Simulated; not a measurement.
# InSe/InSe (GaSe type multilayer): band gap by G0W0 on PBEsol, part 2 of 3

How far does one-shot GW move the PBEsol gap of InSe/InSe (GaSe type multilayer)?

PBEsol, then G0W0 on it, plane waves, PAW. Known limits of the many-body steps: not at the basis limit; coarse mesh for a sheet; no spin-orbit coupling.

So far: Starting point; Relaxation.

### 3. Bands along the symmetry lines

Levels along a band path, at the cheap level, show where the edges lie and whether the meshes to come will hold them.

This step: DFT, PBEsol, plane waves, PAW.

The cell differs from the one that the last finished run ended in (c 54.800 → 50.300 Å).

Contents of input.yaml:

```yaml
crystal:
  lattice:
    - [3.9535541565, 0.0, 0.0]
    - [-1.9767770782, 3.4238783348, 0.0]
    - [0.0, 0.0, 50.3]
  atoms:
    - { symbol: In, position: [0.3333333333, 0.6666666667, 0.4460873894] }
    - { symbol: In, position: [0.3333333333, 0.6666666667, 0.3913623869] }
    - { symbol: Se, position: [0.6666666667, 0.3333333333, 0.4718284051] }
    - { symbol: Se, position: [0.6666666667, 0.3333333333, 0.3655531428] }
    - { symbol: In, position: [0.6666666667, 0.3333333333, 0.6086376131] }
    - { symbol: In, position: [0.6666666667, 0.3333333333, 0.5539126106] }
    - { symbol: Se, position: [0.3333333333, 0.6666666667, 0.6344468572] }
    - { symbol: Se, position: [0.3333333333, 0.6666666667, 0.5281715949] }
  periodic: [true, true, false]
kpoints:
  mp_grid: { grid: [6, 6, 1] }
  band_path:
    path:
      - [0, 0, 0]
      - [0.5, 0, 0]
      - [0.3333333333333, 0.3333333333333, 0]
      - [0, 0, 0]
    npoints: 10
hamiltonian:
  xc: pbesol
scf:
  occupations: { method: fermi_dirac, width: 0.02 }
  n_extra_bands: 6
output:
  eigenvalues: true
  forces: true
  stress: true
  write_density: true
  write_potential: true
  elf: true
  volumetric_format: npy
```

Run with:

```sh
dft run input.yaml --threads 3 --pin off --max-ram 92160MiB --backend cuda --events-out ev --progress --plain --runs-dir out --devices 1 --max-vram 13GiB
```

Numbers of over 12 decimals in the logs are rounded to 6 here.

Output:

```text
[...]
GPUs: using 1 of 1 available (devices: 1).
[...]
GPU FFT provider: cuFFT
GPU libraries: cuBLAS 13.8.2, cuFFT 12.4.0, cuSOLVER 12.3.4
Crystal: 8 atoms, lattice volume = 680.885 Å³
Basis set: ecut = 420 eV, 13465 PW (Γ), exchange–correlation on 54×54×720 points (8 copies of the dense FFT grid, shifted against one another)
Bands: 64, of which v1, the nominal top of the filled ones, is band 58 counted from 1 (57 counted from 0)
Symmetry: 12 space group operations
[...]
k-points: 7 of 36
[...]
GPU buffer pool allocated for 262440 grid points (all kernels)
[...]
SCF iter   1: F=—  HF=-43802.251578 eV  |F-HF|=—  |Δ(HF+E_count)|=         —  Δρ=2.65e-3  dr2=1.91e-1  ethr=1.77e-3  ⟨swp⟩=10.3  Hψ=2301  notcnv=0
[...]
SCF iter   9: F=-43802.217662 eV  HF=-43802.217662 eV  |F-HF|=1.30e-8  |Δ(HF+E_count)|=   1.64e-8  Δρ=1.99e-6  dr2=3.19e-8  ethr=8.62e-11  ⟨swp⟩=22.4  Hψ=4659  notcnv=0
SCF 1 converged in 9 iterations: F = -43802.217662 eV  dr2 = 3.19e-8
[...]
NSCF: frozen V_eff on 31 k-points
WARN: The output density's exchange-correlation potential varies sharply where the density is thin. Do not read a vacuum level from v_tot or v_xc, or from such a field of the output density. On a cell that repeats whose density bears no net charge and no dipole along the vacuum's axis use v_es (v_loc + v_h of the components); under efield.dipole_correction with no amplitude use v_es + v_field, which holds any externa [...]
SCF converged after 9 iterations
Free energy (F): -43802.217662 eV
[...]
Internal energy: -43802.217662 eV  (E = F + TS)
E sigma→0 (E₀):  -43802.217662 eV
Fermi energy:    -5.049738 eV
[...]
--- Forces (eV/Å), atoms counted from 1 ---
  atom   1  In     0.00000000     0.00000000    -0.02740848
  atom   2  In    -0.00000000     0.00000000    -0.05123886
  atom   3  Se     0.00000000     0.00000000    -0.00620827
  atom   4  Se     0.00000000    -0.00000000    -0.06251565
  atom   5  In     0.00000000    -0.00000000     0.05123886
  atom   6  In     0.00000000    -0.00000000     0.02740848
  atom   7  Se     0.00000000     0.00000000     0.06251565
  atom   8  Se    -0.00000000     0.00000000     0.00620827
  max |Σ_I F_I| component: 3.38e-17 eV/Å
--- 2D stress c σ (N/m, compression-positive) ---
        2.413515      -0.000000       0.000000
       -0.000000       2.413515       0.000000
        0.000000       0.000000       0.000000
  P = ½ c Tr σ = 2.4135 N/m
--- Band table (eV; the first three rows and the last of 7) ---
  k-point 0: bands = [... 54 lower, -6.3326, -6.2537, -6.2537, -5.7351, -4.4542, -3.6807, -3.0232, -2.9686, ... 2 higher]
  k-point 1: bands = [... 54 lower, -6.6426, -6.5239, -6.2133, -5.6814, -3.3680, -3.0915, -2.5098, -2.2984, ... 2 higher]
  k-point 2: bands = [... 54 lower, -7.1606, -7.0069, -6.4644, -6.3232, -3.7352, -3.4262, -3.2965, -3.0898, ... 2 higher]
  k-point 6: bands = [... 54 lower, -7.4910, -7.4910, -6.9500, -6.9500, -3.7855, -3.3944, -2.7683, -2.7683, ... 2 higher]
```

It took 9.1 s on 1 × NVIDIA H100 80GB HBM3 (shared by 6 runs) with 3 threads of AMD EPYC 7R13 (Zen 3), shared host; peak memory 1.3 GiB.

In the SCF lines HF is the Harris–Foulkes energy and dr2 the Hartree energy of the density residual, in eV; the loop may stop once dr2 is under the threshold and the program's other checks hold. Hψ counts applications of the Hamiltonian.

Numbers from this step:

```yaml
filled_bands: 58
gap: 1.181 eV
valence_top_at: k = (0.067, 0.067, 0.000)
conduction_bottom_at: Γ
least_direct_gap: 1.281 eV
cell_height: 50.3 Å
thickness_between_outer_atoms: 13.53 Å
ionisation_potential_top_face: 5.636 eV
electron_affinity_top_face: 4.454 eV
```

The gap is indirect, with the least direct gap 0.10 eV higher.

The electronic bands at the labelled points (eV, zero at the top of the highest nominally filled band):

| point | band 55 | band 56 | band 57 | band 58 | band 59 | band 60 | band 61 | band 62 |
| --- | --- | --- | --- | --- | --- | --- | --- | --- |
| Γ | -0.70 | -0.62 | -0.62 | -0.10 | 1.18 | 1.95 | 2.61 | 2.67 |
| halfway | -1.28 | -1.14 | -0.55 | -0.32 | 2.40 | 2.47 | 2.62 | 2.79 |
| M | -1.75 | -1.59 | -1.59 | -1.18 | 1.68 | 1.74 | 2.14 | 2.30 |
| halfway | -1.91 | -1.82 | -1.44 | -1.16 | 2.19 | 2.21 | 2.41 | 2.83 |
| K | -1.86 | -1.86 | -1.31 | -1.31 | 1.85 | 2.24 | 2.87 | 2.87 |
| halfway | -1.72 | -1.62 | -0.53 | -0.45 | 2.74 | 2.84 | 2.99 | 3.09 |
| Γ | -0.70 | -0.62 | -0.62 | -0.10 | 1.18 | 1.95 | 2.61 | 2.67 |

Valence density in the ca plane at fractional y = 0.333, with atoms of Se and In within 0.2 Å of it. It is the smooth field of the valence electrons, not physical close to the nuclei.

Ten steps, logarithmic in the rise over the least value, from '0' (0 e/Å³) to '9' (27 e/Å³), each cell a mean:
```
00000000000000000011221100000000112211000001
00000000000000000123542110000000124542100001
00000000000000000137984210000001248973100001
00000000000000000137984210000001248983100001
00000000000000000124653110000000135642100001
00000000000000000012222100000000112221000001
00000000000000000000111110000001111100000011
00000000000000000000001111000011110000000111
00000000000000000000001111000011110000000111
00000000000000000000111110000001111100000011
```
Columns run along c (16.0 Å, from fractional 0.22 to 0.54 of the cell), rows up along a (4.0 Å). Atoms in or near the plane, at fractional coordinates: Se at (0.47, 0.67), Se at (0.37, 0.67).

ELF in the ca plane at fractional y = 0.333, with atoms of Se and In within 0.2 Å of it. It is the smooth field of the valence electrons, not physical close to the nuclei.

Ten even steps from '0' (0.00) to '9' (0.86), each cell a mean:
```
00000000000000135788887532211223578887401244
00000000000001258999888752100124788899820012
00000000000001369997347752000025774369950012
00000000000001369997237752000025774269950012
00000000000001358999778752100024788789830012
00000000000000136889888632111123578888510244
00000000000000002356664322333322346654102566
00000000000000000001222222345322222210014777
00000000000000000001122222355332222110015777
00000000000000001345554222334322235543003577
```
Columns run along c (16.0 Å, from fractional 0.22 to 0.54 of the cell), rows up along a (4.0 Å). Atoms in or near the plane, at fractional coordinates: Se at (0.47, 0.67), Se at (0.37, 0.67).

### 4. G0W0 on the 6×6×1 mesh

G0W0 replaces the xc potential by the self-energy, built once from these orbitals. Only a window of levels is corrected, while the sums run over the empty bands that the input names.

This step: G0W0 on PBEsol, plane waves, PAW.

input.yaml, the sections that differ from step 3:

```yaml
kpoints:
  mp_grid: { grid: [6, 6, 1] }
scf:
  occupations: { method: fixed }
  convergence: { dr2_threshold: 1.0e-10 }
gw:
  n_empty_bands: 905
  ecut_chi: 70.0
  qp_bands: [v2, c2]
  qp_kpoints: band_edges
  screening: { model: contour_deformation }
# crystal, hamiltonian: as in step 3
# output: removed
```

Output:

```text
GPUs: using 1 of 1 available (devices: 1).
[...]
GPU FFT provider: cuFFT
GPU libraries: cuBLAS 13.8.2, cuFFT 12.4.0, cuSOLVER 12.3.4
Crystal: 8 atoms, lattice volume = 680.885 Å³
Basis set: ecut = 420 eV, 13465 PW (Γ)
Bands: 70, of which v1, the nominal top of the filled ones, is band 58 counted from 1 (57 counted from 0)
Symmetry: 12 space group operations
[...]
k-points: 7 of 36
[...]
GPU buffer pool allocated for 262440 grid points (all kernels)
[...]
SCF iter   1: F=—  HF=-43802.249975 eV  |F-HF|=—  |Δ(HF+E_count)|=         —  Δρ=2.62e-3  dr2=1.85e-1  ethr=1.77e-3  ⟨swp⟩=6.7  Hψ=1808  notcnv=0  defer=68
[...]
SCF iter  12: F=-43802.217752 eV  HF=-43802.217752 eV  |F-HF|=3.35e-10  |Δ(HF+E_count)|=  4.22e-10  Δρ=5.03e-8  dr2=9.16e-11  ethr=1.00e-12  ⟨swp⟩=19.6  Hψ=3529  notcnv=0
SCF 1 converged in 12 iterations: F = -43802.217752 eV  dr2 = 9.16e-11
[...]
the band table was solved once the SCF had ended and its energy, with any forces and stress, was formed, with the checks that follow a solve (2375 applications of the Hamiltonian). They found nothing against the state; the energy, forces and stress were not computed again (output.eigenvalues in the input reference)
[...]
G₀W₀ screening: q 1/7
[... further progress lines ...]
SCF converged after 12 iterations
Free energy (F): -43802.217752 eV
[...]
Internal energy: -43802.217752 eV  (E = F + TS)
E sigma→0 (E₀):  -43802.217752 eV
Fermi energy:    -5.681331 eV
[...]
--- Band table (eV; the first three rows and the last of 7) ---
  k-point 0: bands = [... 54 lower, -6.3325, -6.2537, -6.2537, -5.7350, -4.4541, -3.6807, -3.0232, -2.9685, ... 8 higher]
  k-point 1: bands = [... 54 lower, -6.6426, -6.5239, -6.2132, -5.6813, -3.3679, -3.0915, -2.5097, -2.2983, ... 8 higher]
  k-point 2: bands = [... 54 lower, -7.1606, -7.0069, -6.4644, -6.3232, -3.7352, -3.4262, -3.2964, -3.0897, ... 8 higher]
  k-point 6: bands = [... 54 lower, -7.4910, -7.4910, -6.9499, -6.9499, -3.7854, -3.3944, -2.7683, -2.7683, ... 8 higher]
  ° read free of the cell's end (the report's vacuum.weakly_bound_levels)
--- G₀W₀: contour deformation, 7 samples at zero and on the imaginary axis and 2 off it, 36 q-points, 905 empty bands' worth ---
  eigenvalues of the whole cell's RPA ε∞ on this k-mesh (on a slab, of 1 + 4πα/V) = 1.2833, 3.4730, 3.4730; static W/v taken at q = 0 is 0.425552
  gw.qp_kpoints: band_edges: 6 of 7 stored k-points solved, in 1 pass; an edge of the gap read off the rows below is read off those points alone
    valence top: of the k-points left out ik 5 came nearest to being solved in a further pass, in band 58 (counted from 1, as in the quasiparticle table): it holds the edge there only if its correction is more favourable than any solved in that band by at least 0.864 eV; those differ by 0.149 eV
    conduction bottom: of the k-points left out ik 5 came nearest to being solved in a further pass, in band 59 (counted from 1, as in the quasiparticle table): it holds the edge there only if its correction is more favourable than any solved in that band by at least 0.893 eV; those differ by 0.353 eV
    ik  band        ε_KS         Σx   Σc(E_QP)       V_xc       Z   E_QP_lin       E_QP  E_QP is
     0    57     -6.2537   -18.1507     1.7248   -15.9998  0.7497    -6.6837    -6.6797  root
     0    58     -5.7350   -15.3504     1.0159   -13.9674  0.7541    -6.1047    -6.1021  root
     0    59     -4.4541   -10.4050    -2.9273   -13.8366  0.7783    -3.9458    -3.9498  root
     0    60     -3.6807   -10.3648    -3.0976   -14.0539  0.7679    -3.0860    -3.0892  root
     1    57     -6.2132   -15.6804     1.4157   -13.7625  0.7464    -6.7234    -6.7155  root
     1    58     -5.6813   -16.2157     1.2210   -14.5752  0.7538    -6.1044    -6.1008  root
     1    59     -3.3679   -10.8830    -3.2558   -14.7651  0.7670    -2.7332    -2.7417  root
     1    60     -3.0915   -10.6707    -3.3950   -14.7178  0.7622    -2.4276    -2.4393  root
     2    57     -6.4644   -15.6293     1.3743   -13.7617  0.7479    -6.9641    -6.9577  root
     2    58     -6.3232   -15.7613     1.3480   -13.9235  0.7494    -6.8190    -6.8130  root
     2    59     -3.7352    -7.4084    -3.3218   -11.1459  0.7816    -3.3161    -3.3194  root
     2    60     -3.4262    -9.7964    -3.4229   -13.8192  0.7704    -2.8183    -2.8263  root
     3    57     -7.2223   -17.5398     2.0042   -15.0318  0.7394    -7.7332    -7.7260  root
     3    58     -6.8157   -15.1227     1.3534   -13.2579  0.7493    -7.3338    -7.3270  root
     3    59     -3.9548    -8.0928    -3.1170   -11.5970  0.7779    -3.5648    -3.5676  root
     3    60     -3.8967    -9.4792    -3.3387   -13.3694  0.7785    -3.3396    -3.3452  root
     4    57     -6.1680   -15.8577     1.3513   -14.0201  0.7495    -6.6601    -6.6543  root
     4    58     -6.0862   -16.2030     1.3655   -14.3717  0.7503    -6.5568    -6.5518  root
     4    59     -2.8912   -10.6713    -3.5726   -14.9189  0.7608    -2.2037    -2.2161  root
     4    60     -2.7935    -8.5211    -3.5404   -12.5857  0.7669    -2.2624    -2.2693  root
     6    57     -6.9499   -15.6345     1.4922   -13.6259  0.7473    -7.4729    -7.4662  root
     6    58     -6.9499   -15.6345     1.4922   -13.6259  0.7473    -7.4729    -7.4662  root
     6    59     -3.7854    -6.8975    -3.1697   -10.3896  0.7799    -3.4610    -3.4630  root
     6    60     -3.3944    -7.3724    -3.2376   -10.9713  0.7721    -3.0299    -3.0331  root
```

The job ended after 1.7 min (1 × NVIDIA H100 80GB HBM3 (shared by 6 runs) with 3 threads; peak memory 4 GiB; 2.9 min of CPU time).

Numbers from this step:

| Property | Result |
| --- | --- |
| bands summed | 963 |
| plane waves in the screening matrix | 939 |
| q-points in the mesh | 36 |
| G0W0 gap on the mesh | 2.151 eV |
| k of the valence top | 0, 0.1667, 0 |
| k of the conduction bottom | 0, 0, 0 |
| starting gap on the mesh | 1.227 eV |
| Z at the valence top | 0.7538 |
| Z at the conduction bottom | 0.7783 |
| least direct G0W0 gap on the computed points | 2.152 eV |

The gap on the mesh goes from 1.23 eV to 2.15 eV, a correction of +0.92 eV. Between the two edge states, bare exchange in place of the xc potential would open the gap by 5.07 eV, and correlation takes back 4.15 eV. The start differs from the 1.18 eV found before because this mesh misses an edge.

Limits: finite bands, cutoff and mesh; coarse mesh for a sheet; no spin-orbit coupling. v1 is the top filled band, c1 the lowest empty one. Levels before and after the correction, in eV, zero at the valence-band top of each column:

|  | conduction bottom | valence top |
| --- | --- | --- |
| Kohn-Sham | 1.23 | 0.00 |
| G0W0 | 2.15 | 0.00 |

|  | level | occupation | energy (eV) |
| --- | --- | --- | --- |
| Kohn-Sham | Γ v2 | 2 | -0.572 |
| Kohn-Sham | Γ v1 | 2 | -0.054 |
| Kohn-Sham | Γ c1 | 0 | 1.227 |
| Kohn-Sham | Γ c2 | 0 | 2.001 |
| Kohn-Sham | (0 0.167 0) v2 | 2 | -0.532 |
| Kohn-Sham | (0 0.167 0) v1 | 2 | 0.000 |
| Kohn-Sham | (0 0.167 0) c1 | 0 | 2.313 |
| Kohn-Sham | (0 0.167 0) c2 | 0 | 2.590 |
| G0W0 | Γ v2 | 2 | -0.579 |
| G0W0 | Γ v1 | 2 | -0.001 |
| G0W0 | Γ c1 | 0 | 2.151 |
| G0W0 | Γ c2 | 0 | 3.012 |
| G0W0 | (0 0.167 0) v2 | 2 | -0.615 |
| G0W0 | (0 0.167 0) v1 | 2 | 0.000 |
| G0W0 | (0 0.167 0) c1 | 0 | 3.359 |
| G0W0 | (0 0.167 0) c2 | 0 | 3.662 |

[end of part 2 of 3]

[Paths, hosts, dates, memory and timing lines, banners, echoed tables and standing remarks are left out of the program output.]

[Logs are printed without paths, hosts, clocks, repeated set-up lines and the standing remarks that a program may print on its own settings, such as how far it seeks lower states.]

[Runs of the session that timed out or met a known fault of the program may be left out.]

[Cells called generated may have been cut or substituted from an entry of the Crystallography Open Database or the Materials Project.]

[Hosts, paths, dates, database ids (printed as entryN), source tags and the programs' standing remarks are cut or masked in the printed files.]
